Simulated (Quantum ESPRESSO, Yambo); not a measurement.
# InSe (GaSe type monolayer): Bethe-Salpeter spectra with Yambo, part 3 of 3

Aim: the absorption spectrum of InSe (GaSe type monolayer) with electron-hole interaction, and what each part of the kernel does.

Quantum ESPRESSO 7.5 and Yambo 5.3.0; PBEsol and many-body steps on it, plane waves. Known limits of the many-body steps: not at the basis limit; no spin-orbit coupling; bindings not settled in the k mesh.

So far. Step 9 (Finite momentum (q 3)): The lowest state lies at 2.731 eV.

**12. Empty states on the mesh, 9×9×1 mesh, 75 bands**

This step: Quantum ESPRESSO 7.5; DFT, PBEsol, plane waves, norm-conserving pseudopotentials.

File pw.in:

```
&control
  calculation = 'nscf'
  prefix = 'x'
  outdir = 'o'
  pseudo_dir = 'pseudo'
/
&system
  ibrav = 0
  nat = 4
  ntyp = 2
  ecutwfc = 104.0
  nbnd = 75
  force_symmorphic = .true.
/
&electrons
  conv_thr = 1e-9
  electron_maxstep = 80
  diago_full_acc = .true.
  diago_thr_init = 5e-6
/
ATOMIC_SPECIES
  In 114.82 In.upf
  Se 78.971 Se.upf
CELL_PARAMETERS angstrom
  3.9567306721 -0.0000000000 0.0000000000
  -1.9783653360 3.4266292780 0.0000000000
  0.0000000000 0.0000000000 19.0000000000
ATOMIC_POSITIONS crystal
  In 0.3333333333 0.6666666667 0.5725359841
  In 0.3333333333 0.6666666667 0.4274640159
  Se 0.6666666667 0.3333333333 0.6409379668
  Se 0.6666666667 0.3333333333 0.3590620332
K_POINTS automatic
  9 9 1 0 0 0
```

Command:

```
$ OMP_NUM_THREADS=1 mpirun -n 4 pw.x -nk 4 -in pw.in > pw.out
```

Log:

```text
[banner, memory and clock lines left out]
Program PWSCF v.7.5 starts

     Atomic positions and unit cell read from directory:
     o/x.save/

     Message from routine setup:
     using ibrav=0 with symmetry is DISCOURAGED, use correct ibrav instead

     G-vector sticks info

     bravais-lattice index     =            0
     lattice parameter (alat)  =       7.4771  a.u.
     unit-cell volume          =    1738.4164 (a.u.)^3
     number of atoms/cell      =            4
     number of atomic types    =            2
     number of electrons       =        90.00
[...]
15.2412  15.4597  15.7285

          k = 0.0000 0.2566 0.0000 ( 31143 PWs)   bands (ev):

  -206.2588-206.2588-145.9462-145.9462-145.9462-145.9462-145.9135-145.9135
  -114.1218-114.1199 -72.6503 -72.6502 -72.6482 -72.6481 -72.6278 -72.5998
[...]
8.6801   9.4210  10.3181  10.5116  10.7801  11.2590  11.5073  12.4477
    12.7830  13.1604  13.3899  13.7720  14.2828  14.3158  14.4280  14.8134
    14.9408  15.4348  15.4708

          k = 0.0000 0.3849 0.0000 ( 31165 PWs)   bands (ev):

     [... further k-points ...]

     highest occupied, lowest unoccupied level (ev):     0.3054    2.1261

     XML data file, pseudopotentials, collected wavefunctions
```

It took 35 s on 4 MPI ranks of Arm Neoverse V2, shared host; peak memory 1.4 GiB.

Numbers from this step:

- gap: 1.821 eV
- k of the valence top: 0.1111, 0.1111, 0
- k of the conduction bottom: 0, 0, 0
- least direct gap: 1.903 eV
- k points computed: 12
- lowest point of the top converged band, above the valence top: 14.86 eV

On this mesh the gap is 1.821 eV.

**13. Conversion and set-up**

This step: Yambo 5.3.0; conversion and set-up on PBEsol, plane waves, norm-conserving pseudopotentials.

Command:

```
$ (cd o/x.save; p2y > p2y.log; mv SAVE ../..); yambo > setup.log
```

Log:

```text
 Yambo, version 5.3.0

 [02] CORE Variables Setup
 =========================

  [02.01] Unit cells
  ==================

  Cell kind             :  HCP
  Atoms in the cell     :  In  Se
  number of In atoms    :  2
  number of Se atoms    :  2

  List of atomic masses
  Mass of In    :  114.8200
  Mass of Se    :  78.97100

  List of atomic coordinates    : [cc]
  In1       : -0.31087E-09   4.3169       20.557      order 1
  In2       : -0.31087E-09   4.3169       15.348      order 2
  Se1       :   3.73857   2.15846  23.01275  order 3
[...]
K/Q-points units:
 rlu = crystal or reduced units; cc = cartesian coordinates; iku = interal k-units

 Q [ 1]         [rlu]:  0.000000  0.000000  0.000000
 Q [ 2]         [rlu]: -0.14494E-17  0.11111       0.0000
 Q [ 3]         [rlu]: -0.28988E-17  0.22222       0.0000
[...]
Q [ 8]         [rlu]:  0.111111  0.333333  0.000000
 Q [ 9]         [rlu]:  0.111111  0.444444  0.000000
 Q [10]         [rlu]:  0.222222  0.222222  0.000000
 Q [11]         [rlu]:  0.222222  0.333333  0.000000
 Q [12]         [rlu]:  0.333333  0.333333  0.000000

  [03.01] X indexes
  =================

   [03.01.01] Sigma indexes
   ========================

 [06] Game Over & Game summary
```

**14. k mesh (9×9×1)**

This step: Bethe-Salpeter equation on PBEsol with a scissors shift, plane waves, norm-conserving pseudopotentials.

File bse9.in:

```
optics
bss
bse
em1s
dipoles
rim_cut
rim_w
RandQpts= 3000000
RandGvec= 100 RL
CUTGeo= "slab z"
RandGvecW= 9 RL
Chimod= "HARTREE"
BSKmod= "SEX"
BSEmod= "resonant"
BSSmod= "d"
BSENGexx= 30 Ry
BSENGBlk= 4 Ry
% BSEQptR
 1 | 1 |
%
% BSEBands
 41 | 47 |
%
% BEnRange
 0 | 6 | eV
%
% BDmRange
 0.1 | 0.1 | eV
%
BEnSteps= 121
% BLongDir
 1 | 0 | 0 |
%
% BndsRnXs
 1 | 75 |
%
NGsBlkXs= 4 Ry
% LongDrXs
 1 | 1 | 0 |
%
% KfnQP_E
 1.411 | 1.0 | 1.0 |
%
WRbsWF
```

Command:

```
$ OMP_NUM_THREADS=2 mpirun -n 2 yambo -F bse9.in -J bse9 -C bse9 > bse9.log
```

Log:

```text
 Yambo, version 5.3.0

 [02] CORE Variables Setup
 =========================

  [... cell, symmetries and grids as in the set-up ...]

  [02.05] Energies & Occupations
  ==============================

  [X] === General ===
  [X] Electronic Temperature                        :  0.000000  0.000000 [eV K]
  [X] Bosonic    Temperature                        :  0.000000  0.000000 [eV K]
  [X] Finite Temperature mode                       : no
  [X] El. density                                   :  0.34937E+24 [cm-3]
[...]
< -Wc [G = 5,G`=0] >-0.414225E-4  0.00000 * < -Wc [G = 6,G`=0] > 0.102607E-3  0.00000
     < -Wc [G = 7,G`=0] > 0.102607E-3  0.00000 * < -Wc [G = 8,G`=0] >-0.540883E-5  0.00000
     < -Wc [G = 9,G`=0] >-0.540883E-5  0.00000

    [09.01.05.04] Screened interaction header I/O
    =============================================

    [09.01.05.05] Main kernel loop
    ==============================

    [09.01.05.06] Wave-Function Phases
    ==================================

    [BSE] WF phases found       :  85.91270 [o/o]

   [09.01.06] BSE solver(s) @q1
   ============================

   [09.01.07] Diago Solver @q1
   ===========================

 [12] Game Over & Game summary
```

Numbers from this step:

```
transitions in the window                                      : 810
direct gap of the transition levels                            : 3.314 eV
lowest state                                                   : 2.626 eV
first strong exciton (over a fiftieth of the strongest listed) : 2.751 eV
binding of the lowest state below the direct gap               : 0.6880 eV
```

The lowest state lies at 2.626 eV, 0.688 eV under the direct gap.

The Im polarisability of the sheet has structure finer than the step of the table below, so its rows give means over 0.25 eV, whole bins alone (the curve runs from 0 to 6 eV). Peaks (eV: height): BSE 2.750: 10.1, 3.450: 24.3, 4.250: 34.6; no electron-hole interaction 3.500: 5.19, 4.250: 9.88, 4.700: 15.3, 5.150: 27.7, 5.850: 17.1.

Sheet polarisability (bohr); field along x; broadening 0.1 eV; transition window only. Limits: finite bands, cutoff and mesh; no spin-orbit coupling; exciton not shown settled in the k mesh. Table of Im polarisability of the sheet by photon energy; means over each step:

```tsv
photon energy (eV)	BSE	no electron-hole interaction
0.25	0.0890	0.0498
0.50	0.104	0.0556
0.75	0.122	0.0626
1.00	0.147	0.0710
1.25	0.181	0.0814
1.50	0.230	0.0944
1.75	0.306	0.111
2.00	0.441	0.134
2.25	0.751	0.165
2.50	2.10	0.212
2.75	7.35	0.293
3.00	3.46	0.478
3.25	7.99	1.35
3.50	17.6	3.90
3.75	12.1	1.61
4.00	20.2	2.82
4.25	27.6	7.80
4.50	13.1	7.11
4.75	11.4	13.2
5.00	7.48	18.7
5.25	4.81	21.5
5.50	2.75	16.6
5.75	1.64	14.7
```

The window of bands is narrower than in the first exciton run, so this row is not like for like with it.

**15. The runs together**

```tsv
run	mesh	transitions	broadening (eV)	direct gap (eV)	lowest state (eV)	binding (eV)	tallest peak (eV)	height
excitons	6×6×1	1296	0.1	3.314	2.523	0.791	3.80	41.9
triplet (no exchange term)	6×6×1	540	0.1	3.314	2.412	0.902	-	-
beyond Tamm-Dancoff	6×6×1	540	0.1	3.314	2.515	0.800	3.80	37.4
finite momentum (q 2)	6×6×1	360	0.1	-	2.425	-	5.65	0.544
finite momentum (q 3)	6×6×1	360	0.1	-	2.731	-	-	-
RPA with local fields (no direct term)	6×6×1	1296	0.1	3.314	-	-	5.20	26.2
k mesh (9×9×1)	9×9×1	810	0.1	3.314	2.626	0.688	4.25	34.6
```

**16. What came out**

```
excitons                               : lowest state 2.523 eV (not settled in the k mesh)
triplet (no exchange term)             : lowest state 2.412 eV (not settled in the k mesh)
beyond Tamm-Dancoff                    : lowest state 2.515 eV (not settled in the k mesh)
finite momentum (q 2)                  : lowest state 2.425 eV (not settled in the k mesh)
finite momentum (q 3)                  : lowest state 2.731 eV (not settled in the k mesh)
RPA with local fields (no direct term) : tallest peak 5.2 eV
k mesh (9×9×1)                         : lowest state 2.626 eV (not settled in the k mesh)
```

In words: On the 6×6×1 mesh the lowest exciton lies at 2.523 eV, 0.791 eV below the direct gap. That state is dark or weak; the first strong one lies at 2.616 eV. Bindings below are those of the lowest state. Triplet (no exchange term), against «excitons (6×6×1)»: the lowest state moves by −0.111 eV (keys changed: BSEBands, BSENGexx, BEnRange, BEnSteps and the band window). Triplets are dark. Beyond Tamm-Dancoff, against «excitons (6×6×1)»: the lowest state moves by −0.009 eV (keys changed: BSEBands, BSEmod, BEnRange, BEnSteps and the band window). Finite momentum (q 2), against «excitons (6×6×1)»: the lowest state moves by −0.099 eV (keys changed: BSEBands, BSEQptR, BEnRange, BEnSteps and the band window). Finite momentum (q 3), against «excitons (6×6×1)»: the lowest state moves by +0.208 eV (keys changed: BSEBands, BSEQptR, BEnRange, BEnSteps and the band window). RPA with local fields (no direct term), against «excitons (6×6×1)»: the tallest peak goes from 3.80 eV to 5.20 eV (keys changed: BSKmod, BSSmod and BSHayTrs). k mesh (9×9×1), against «excitons (6×6×1)»: the lowest state moves by +0.103 eV (keys changed: BndsRnXs, NGsBlkXs, BSEBands, BSENGBlk, BEnRange, BEnSteps, the mesh and the band window). A rigid shift treats all transitions alike. In the G0W0 table the openings from the upper filled bands to the empty bands at the same k run from +1.25 to +1.58 eV (median +1.41), where the shift is +1.41 eV, so peaks stand off by such differences. Lines within a few meV of each other can be one level split by numerical noise, or distinct levels. Screening is static and electronic alone, and only transitions inside the band window count. The many-body steps are scalar-relativistic: spin-orbit coupling is not in them.

[Paths, hosts, dates, memory and timing lines, banners, echoed tables and standing remarks are left out of the program output.]

[Logs are printed without paths, hosts, clocks, repeated set-up lines and the standing remarks that a program may print on its own settings, such as how far it seeks lower states.]

[Runs of the session that timed out or met a known fault of the program may be left out.]

[Hosts, paths, dates, database ids (printed as entryN), source tags and the programs' standing remarks are cut or masked in the printed files.]
